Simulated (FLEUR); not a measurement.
# Magnetic state of 1 ML Cr on Cu(001), 2 substrate layers from several starts, part 2 of 3

Aim: find out whether 1 ML Cr on Cu(001), 2 substrate layers carries moments, and which collinear order costs least.

FLEUR MaX-R8.1; PBEsol; all-electron FLAPW film, Dirac cores, scalar-relativistic bands.

So far. Step 2 (Start 1: ferro +): After 105 cycles the seed has died away: no moment is left.

## 3. Run 2 (antiferro q=(0,1/2,0) +-)

Another pattern of signs weighs the neighbour shells otherwise.

The cell is doubled to 6 atoms to hold this order. The mesh is halved along the doubled vector, so that both cells sample the same points. The k list default-1 (kpts.xml, not shown) is a Γ-centred 10×5×1 mesh.

inp.xml reads:

```
<?xml version="1.0" encoding="UTF-8" standalone="no"?>
<fleurInput fleurInputVersion="0.39">
   <comment>
      CrCu2
   </comment>
   <calculationSetup>
      <cutoffs Kmax="3.6" Gmax="10.8" GmaxXC="10.8" numbands="0"/>
      <scfLoop itmax="120" minDistance="0.00002" maxIterBroyd="15" imix="Anderson" alpha="0.03" precondParam="0.0" spinf="2.0" sdNocoIR="T"/>
      <coreElectrons ctail="T" frcor="F" kcrel="0" coretail_lmax="0"/>
      <xcFunctional name="PBEs" relativisticCorrections="F"/>
      <magnetism jspins="2"/>
      <soc l_soc="F" theta="0.0" phi="0.0" spav="F"/>
      <expertModes spex="0" secvar="F"/>
      <geometryOptimization l_f="F" forcealpha="1.0" forcemix="BFGS" epsdisp="0.00001" epsforce="0.00001"/>
      <ldaU l_linMix="F" mixParam="0.05" spinf="1.0"/>
   </calculationSetup>
   <cell>
      <bzIntegration valenceElectrons="72.0" mode="hist" fermiSmearingEnergy="0.00293995">
         <kPointListSelection listName="default-1"/>
         <xi:include xmlns:xi="http://www.w3.org/2001/XInclude" href="kpts.xml"> </xi:include>
      </bzIntegration>
      <xi:include xmlns:xi="http://www.w3.org/2001/XInclude" href="sym.xml"> </xi:include>
      <filmLattice scale="1.0" dVac="12.22" dTilda="14.72">
         <bravaisMatrixFilm>
            <row-1>    4.8305009121673983     0.0000000000000000</row-1>
            <row-2>    0.0000000000000000     9.6610018243347966</row-2>
         </bravaisMatrixFilm>
         <vacuumEnergyParameters vacuum="1" spinUp="-.25" spinDown="-.25"/>
         <vacuumEnergyParameters vacuum="2" spinUp="-.25" spinDown="-.25"/>
      </filmLattice>
   </cell>
   <atomSpecies>
      <species name="Copper (Cu)" element="Cu" atomicNumber="29">
         <mtSphere radius="2.29" gridPoints="757" logIncrement="0.016"/>
         <atomicCutoffs lmax="8" lnonsphr="6"/>
         <electronConfig flipSpins="F">
            <coreConfig>(1s1/2) (2s1/2) (2p1/2) (2p3/2) (3s1/2) (3p1/2) (3p3/2)</coreConfig>
            <valenceConfig>(4s1/2) (3d3/2) (3d5/2)</valenceConfig>
            <stateOccupation state="(4s1/2)" spinUp="0.500000" spinDown="0.500000"/>
         </electronConfig>
         <energyParameters s="4" p="4" d="3" f="4"/>
      </species>
      <species name="Chromium (2.500" element="Cr" atomicNumber="24">
         <mtSphere radius="2.29" gridPoints="757" logIncrement="0.016"/>
         <atomicCutoffs lmax="8" lnonsphr="6"/>
         <electronConfig flipSpins="F">
            <coreConfig>(1s1/2) (2s1/2) (2p1/2) (2p3/2)</coreConfig>
            <valenceConfig>(3s1/2) (3p1/2) (3p3/2) (4s1/2) (3d3/2) (3d5/2)</valenceConfig>
            <stateOccupation state="(4s1/2)" spinUp="0.5" spinDown="0.5"/>
            <stateOccupation state="(3d3/2)" spinUp="1.0" spinDown="1.0"/>
            <stateOccupation state="(3d5/2)" spinUp="2.75" spinDown="0.25"/>
         </electronConfig>
         <energyParameters s="4" p="4" d="3" f="4"/>
         <lo type="SCLO" l="0" n="3" eDeriv="0"/>
         <lo type="SCLO" l="1" n="3" eDeriv="0"/>
      </species>
      <species name="Chromium (-2.500" element="Cr" atomicNumber="24">
         <mtSphere radius="2.29" gridPoints="757" logIncrement="0.016"/>
         <atomicCutoffs lmax="8" lnonsphr="6"/>
         <electronConfig flipSpins="F">
            <coreConfig>(1s1/2) (2s1/2) (2p1/2) (2p3/2)</coreConfig>
            <valenceConfig>(3s1/2) (3p1/2) (3p3/2) (4s1/2) (3d3/2) (3d5/2)</valenceConfig>
            <stateOccupation state="(4s1/2)" spinUp="0.5" spinDown="0.5"/>
            <stateOccupation state="(3d3/2)" spinUp="1.0" spinDown="1.0"/>
            <stateOccupation state="(3d5/2)" spinUp="0.25" spinDown="2.75"/>
         </electronConfig>
         <energyParameters s="4" p="4" d="3" f="4"/>
         <lo type="SCLO" l="0" n="3" eDeriv="0"/>
         <lo type="SCLO" l="1" n="3" eDeriv="0"/>
      </species>
   </atomSpecies>
   <atomGroups>
      <atomGroup species="Copper (Cu)">
         <filmPos label="                   1">.0000000000 .0000000000 -3.4182191443</filmPos>
         <force calculate="T" relaxXYZ="TTT"/>
      </atomGroup>
      <atomGroup species="Copper (Cu)">
         <filmPos label="                   2">.0000000000 1.000/2.000 -3.4182191443</filmPos>
         <force calculate="T" relaxXYZ="TTT"/>
      </atomGroup>
      <atomGroup species="Copper (Cu)">
         <filmPos label="                   3">1.000/2.000 1.000/4.000 -.0025302386</filmPos>
         <filmPos label="                   4">1.000/2.000 -1.000/4.000 -.0025302386</filmPos>
         <force calculate="T" relaxXYZ="TTT"/>
      </atomGroup>
      <atomGroup species="Chromium (2.500">
         <filmPos label="                   5">.0000000000 .0000000000 3.4182191443</filmPos>
         <force calculate="T" relaxXYZ="TTT"/>
      </atomGroup>
      <atomGroup species="Chromium (-2.500">
         <filmPos label="                   6">.0000000000 1.000/2.000 3.4182191443</filmPos>
         <force calculate="T" relaxXYZ="TTT"/>
      </atomGroup>
   </atomGroups>
   <output dos="F" band="F" slice="F">
      <bandDOS minEnergy="-.5*Htr" maxEnergy="0.5*Htr" sigma="0.015" storeEVData="T"/>
      <plotting iplot="0" polar="F">
         <plot TwoD="T" vec1="  1.0  0.0  0.0" vec2="  0.0  1.0  0.0" vec3="  0.0  0.0  1.0" zero="  0.0  0.0 -0.5" file="plot"/>
      </plotting>
      <moessbauerParams electricFieldGradient="F" isomerShift="F" coreHyperfine="F" valenceHyperfine="F"/>
   </output>
</fleurInput>
```

crystal.txt reads:

```
CrCu2
&input film=T cartesian=F /
2.55619100000  0.00000000000  0.00000000000
0.00000000000  5.11238200000  0.00000000000
0.00000000000  0.00000000000  1.00000000000
1.8897261246
1.0 1.0 1.0

6
29 0.00000000000  0.00000000000  -3.41821914428
29 0.00000000000  0.50000000000  -3.41821914428
29 0.50000000000  0.25000000000  -0.00253023857
29 0.50000000000  0.75000000000  -0.00253023857
24 0.00000000000  0.00000000000  3.41821914428 : 2.500
24 0.00000000000  0.50000000000  3.41821914428 : -2.500

&kpt div1=10 div2=5 div3=1 gamma=T /
```

The run is started by

```
> OMP_NUM_THREADS=1 inpgen -f crystal.txt > inpgen.log  # inp.xml is then edited as shown
> OMP_NUM_THREADS=1 mpirun -n 4 fleur_MPI > fleur.log
```

The log of the run:

```text
[banner, memory and clock lines left out]
Welcome to FLEUR        (www.flapw.de)
      MaX-Release 8.1          (www.max-centre.eu)

 ========== k-point set info ==========
 Selected k-point list: default-1
 k-point list type: mesh
 0 x 0 x 0
 Number of k points: 20

 ------------Calculation Setup---------------------------
 Number of PE/node        :            4
 Number of OMP-threads    :            1
 k-points in parallel     :            4
 pe's per k-point         :            1
 No of k-point loops      :            5
 Eigenvalue solver        :       lapack
 Number of basis functions:          590
 Approximate size of matrices (H+S) per k-point:         0.010 GB
 Iteration:     1   Distance:      66.38462533 me/bohr^3
 Iteration:     2   Distance:      37.37950348 me/bohr^3
 Iteration:     3   Distance:      27.71890081 me/bohr^3
 Iteration:     4   Distance:      21.89913356 me/bohr^3
 Iteration:     5   Distance:       9.42381705 me/bohr^3
 Iteration:     6   Distance:       8.71985682 me/bohr^3
 Iteration:     7   Distance:       8.65873634 me/bohr^3
 Iteration:     8   Distance:       4.46482154 me/bohr^3
 Iteration:     9   Distance:       3.54364940 me/bohr^3
 Iteration:    10   Distance:       2.06658872 me/bohr^3
[... 34 iterations left out ...]
 Iteration:    45   Distance:       0.00015094 me/bohr^3
 Iteration:    46   Distance:       0.00015306 me/bohr^3
 Iteration:    47   Distance:       0.00014384 me/bohr^3
 Iteration:    48   Distance:       0.00012597 me/bohr^3
 Iteration:    49   Distance:       0.00008078 me/bohr^3
 Iteration:    50   Distance:       0.00005063 me/bohr^3
 Iteration:    51   Distance:       0.00004733 me/bohr^3
 Iteration:    52   Distance:       0.00003207 me/bohr^3
 Iteration:    53   Distance:       0.00003655 me/bohr^3
 Iteration:    54   Distance:       0.00001891 me/bohr^3

 ********************************************************************
 Run finished successfully
 Stop message:
   all done
 ********************************************************************

--- out.xml (last complete iteration) ---
<iteration numberForCurrentRun="   54" overallNumber="   54">
         [... left out ...]
         <bandgap value="0.0125545106" units="eV"/>
         <sumValenceSingleParticleEnergies value="-47.5442886297" units="Htr"/>
         <FermiEnergy value="-0.1782620464" units="Htr"/>
         <valenceDensity>
            <mtCharges spin="1">
               <mtCharge atomType="1" total="4.9795287" s="0.2303005" p="0.1281088" d="4.6132469" f="0.0059919"/>
               <mtCharge atomType="2" total="4.9676324" s="0.2163373" p="0.1320714" d="4.6113357" f="0.0059989"/>
               <mtCharge atomType="3" total="5.0609822" s="0.2484534" p="0.2186146" d="4.5806842" f="0.0102453"/>
               <mtCharge atomType="4" total="7.4299914" s="1.1664595" p="3.1067833" d="3.1468242" f="0.0077347"/>
               <mtCharge atomType="5" total="5.0390745" s="1.1260506" p="3.0748697" d="0.8281106" f="0.0077442"/>
            </mtCharges>
            <mtCharges spin="2">
               <mtCharge atomType="1" total="4.9676303" s="0.2163354" p="0.1320705" d="4.6113364" f="0.0059989"/>
               <mtCharge atomType="2" total="4.9795313" s="0.2303025" p="0.1281098" d="4.6132466" f="0.0059919"/>
               <mtCharge atomType="3" total="5.0609829" s="0.2484536" p="0.2186150" d="4.5806843" f="0.0102453"/>
               <mtCharge atomType="4" total="5.0390716" s="1.1260501" p="3.0748694" d="0.8281084" f="0.0077441"/>
               <mtCharge atomType="5" total="7.4299909" s="1.1664597" p="3.1067832" d="3.1468235" f="0.0077347"/>
            </mtCharges>
            <spinDependentCharge spin="1" total="36.0000007" interstitial="3.2359770" mtSpheres="32.5381914" vacuum1="0.1418908" vacuum2="0.0839415"/>
            <spinDependentCharge spin="2" total="35.9999997" interstitial="3.2359774" mtSpheres="32.5381900" vacuum1="0.1418908" vacuum2="0.0839416"/>
            <totalCharge value="72.0000003880"/>
         </valenceDensity>
         [... left out ...]
         <magneticMomentsInMTSpheres units="muBohr">
            <globalMagMoment atomType="1" vec="0.00000   0.00000   0.01190"/>
            <localMagMoment atomType="1" vec="0.00000   0.00000   0.01190"/>
            <globalMagMoment atomType="2" vec="0.00000   0.00000  -0.01190"/>
            <localMagMoment atomType="2" vec="0.00000   0.00000  -0.01190"/>
            <globalMagMoment atomType="3" vec="0.00000   0.00000   0.00000"/>
            <localMagMoment atomType="3" vec="0.00000   0.00000   0.00000"/>
            <globalMagMoment atomType="4" vec="0.00000   0.00000   2.39092"/>
            <localMagMoment atomType="4" vec="0.00000   0.00000   2.39092"/>
            <globalMagMoment atomType="5" vec="0.00000   0.00000  -2.39092"/>
            <localMagMoment atomType="5" vec="0.00000   0.00000  -2.39092"/>
         </magneticMomentsInMTSpheres>
         [... left out ...]
         <totalEnergy value="    -8714.2818153218" units="Htr">
            <sumOfEigenvalues value="    -5081.5187903368">
               <coreElectrons value="-5033.9745017071"/>
               <valenceElectrons value="-47.5442886297"/>
            </sumOfEigenvalues>
            <densityCoulombPotentialIntegral value="-13460.8213137631"/>
            <densityEffectivePotentialIntegral value="-13933.0547230103"/>
            <chargeDenXCDenIntegral value="-360.3919368663"/>
            <FockExchangeEnergyValence value="0.0000000000"/>
            <FockExchangeEnergyCore value="0.0000000000"/>
         [... left out ...]
            <tkbTimesEntropy value="0.0029206926"/>
            <freeEnergy value="-8714.2847360144"/>
            <extrapolationTo0K value="-8714.2832756681"/>
         </totalEnergy>
         <densityConvergence units="me/bohr^3">
            <chargeDensity spin="1" distance="0.0000115503"/>
            <chargeDensity spin="2" distance="0.0000121089"/>
            <overallChargeDensity distance="0.0000189092"/>
            <spinDensity distance="0.0000142309"/>
         </densityConvergence>
      </iteration>
```

Wall time 3.1 min (4 MPI ranks of Intel Xeon Platinum 8488C (Sapphire Rapids), shared host); peak memory 0.63 GiB; 12 min of CPU time.

Spin moment in the muffin-tin sphere by atom:

```csv
atom,spin moment in the muffin-tin sphere (μB)
Cu1,0.01
Cu2,-0.01
Cu3,0.00
Cu4,0.00
Cr5,2.39
Cr6,-2.39
```

This step gave:

```yaml
free_energy: -237127.7678 eV
program_s_band_gap_on_this_mesh_in_a_metal_only_a_level_spacing: 0.01255 eV
magnetization: 0 μB
final_state: antiferromagnetic
```

It lies 222 meV a seeded atom under the first start, and its largest moment is 2.39 μB against 0 μB.

## 4. Run 3 (antiferro q=(1/2,1/2,0) +-)

An opposed order shows whether neighbours prefer unlike signs.

This order needs a doubled cell of 6 atoms. The mesh is halved along the doubled vector, so that both cells sample the same points. The k list default-1 (kpts.xml, not shown) is a Γ-centred 5×10×1 mesh.

inp.xml, as its differences from that of step 3:

```diff
@@ -24,4 +24,4 @@
          <bravaisMatrixFilm>
-            <row-1>    4.8305009121673983     0.0000000000000000</row-1>
-            <row-2>    0.0000000000000000     9.6610018243347966</row-2>
+            <row-1>    9.6610018243347966     0.0000000000000000</row-1>
+            <row-2>    4.8305009121673983     4.8305009121673983</row-2>
          </bravaisMatrixFilm>
@@ -77,3 +77,3 @@
       <atomGroup species="Copper (Cu)">
-         <filmPos label="                   2">.0000000000 1.000/2.000 -3.4182191443</filmPos>
+         <filmPos label="                   2">1.000/2.000 .0000000000 -3.4182191443</filmPos>
          <force calculate="T" relaxXYZ="TTT"/>
@@ -81,4 +81,4 @@
       <atomGroup species="Copper (Cu)">
-         <filmPos label="                   3">1.000/2.000 1.000/4.000 -.0025302386</filmPos>
-         <filmPos label="                   4">1.000/2.000 -1.000/4.000 -.0025302386</filmPos>
+         <filmPos label="                   3">.0000000000 1.000/2.000 -.0025302386</filmPos>
+         <filmPos label="                   4">1.000/2.000 1.000/2.000 -.0025302386</filmPos>
          <force calculate="T" relaxXYZ="TTT"/>
@@ -90,3 +90,3 @@
       <atomGroup species="Chromium (-2.500">
-         <filmPos label="                   6">.0000000000 1.000/2.000 3.4182191443</filmPos>
+         <filmPos label="                   6">1.000/2.000 .0000000000 3.4182191443</filmPos>
          <force calculate="T" relaxXYZ="TTT"/>
```

crystal.txt reads:

```
CrCu2
&input film=T cartesian=F /
5.11238200000  0.00000000000  0.00000000000
2.55619100000  2.55619100000  0.00000000000
0.00000000000  0.00000000000  1.00000000000
1.8897261246
1.0 1.0 1.0

6
29 0.00000000000  0.00000000000  -3.41821914428
29 0.50000000000  0.00000000000  -3.41821914428
29 0.00000000000  0.50000000000  -0.00253023857
29 0.50000000000  0.50000000000  -0.00253023857
24 0.00000000000  0.00000000000  3.41821914428 : 2.500
24 0.50000000000  0.00000000000  3.41821914428 : -2.500

&kpt div1=5 div2=10 div3=1 gamma=T /
```

The log of the run:

```text
[banner, memory and clock lines left out]
Welcome to FLEUR        (www.flapw.de)
      MaX-Release 8.1          (www.max-centre.eu)

 ========== k-point set info ==========
 Selected k-point list: default-1
 k-point list type: mesh
 0 x 0 x 0
 Number of k points: 20

 [... set-up left out ...]
 Iteration:     1   Distance:      60.62290368 me/bohr^3
 Iteration:     2   Distance:      34.17223140 me/bohr^3
 Iteration:     3   Distance:      26.56474982 me/bohr^3
 Iteration:     4   Distance:      20.90005647 me/bohr^3
 Iteration:     5   Distance:       7.93002326 me/bohr^3
[...]
<sumOfEigenvalues value="    -5081.2491667952">
               <coreElectrons value="-5033.7924967528"/>
               <valenceElectrons value="-47.4566700423"/>
            </sumOfEigenvalues>
         [... left out ...]
            <freeEnergy value="-8714.3046686896"/>
            <extrapolationTo0K value="-8714.3037367522"/>
         </totalEnergy>
         <densityConvergence units="me/bohr^3">
            <chargeDensity spin="1" distance="0.0000081489"/>
            <chargeDensity spin="2" distance="0.0000081796"/>
            <overallChargeDensity distance="0.0000110404"/>
            <spinDensity distance="0.0000120304"/>
         </densityConvergence>
      </iteration>
```

It took 2.6 min on 4 MPI ranks; peak memory 0.62 GiB; 10 min of CPU time.

Spin moment in the muffin-tin sphere by atom:

```
atom  spin moment in the muffin-tin sphere (μB)
 Cu1                                      -0.03
 Cu2                                       0.03
 Cu3                                       0.00
 Cu4                                       0.00
 Cr5                                       2.89
 Cr6                                      -2.89
```

Read from the output:

```
free energy                                                       : -237128.3102 eV
program's band gap on this mesh (in a metal only a level spacing) : 4.63e-8 eV
magnetization                                                     : 0 μB
final state                                                       : antiferromagnetic
```

It lies 493 meV a seeded atom under the first start, and its largest moment is 2.89 μB against 0 μB.

(Part 2 of 3 ends here.)

[Logs and program files are shortened in this print: banners, set-up blocks, solver, clock and traceback lines can be left out without a mark of their own.]

[Logs are printed without paths, hosts, clocks, repeated set-up lines and the standing remarks that a program may print on its own settings, such as how far it seeks lower states.]

[Hosts, paths, dates, database ids (printed as entryN), source tags and the programs' standing remarks are cut or masked in the printed files.]

[Where a cell is said to come from a database of computed structures, the database is the Materials Project.]
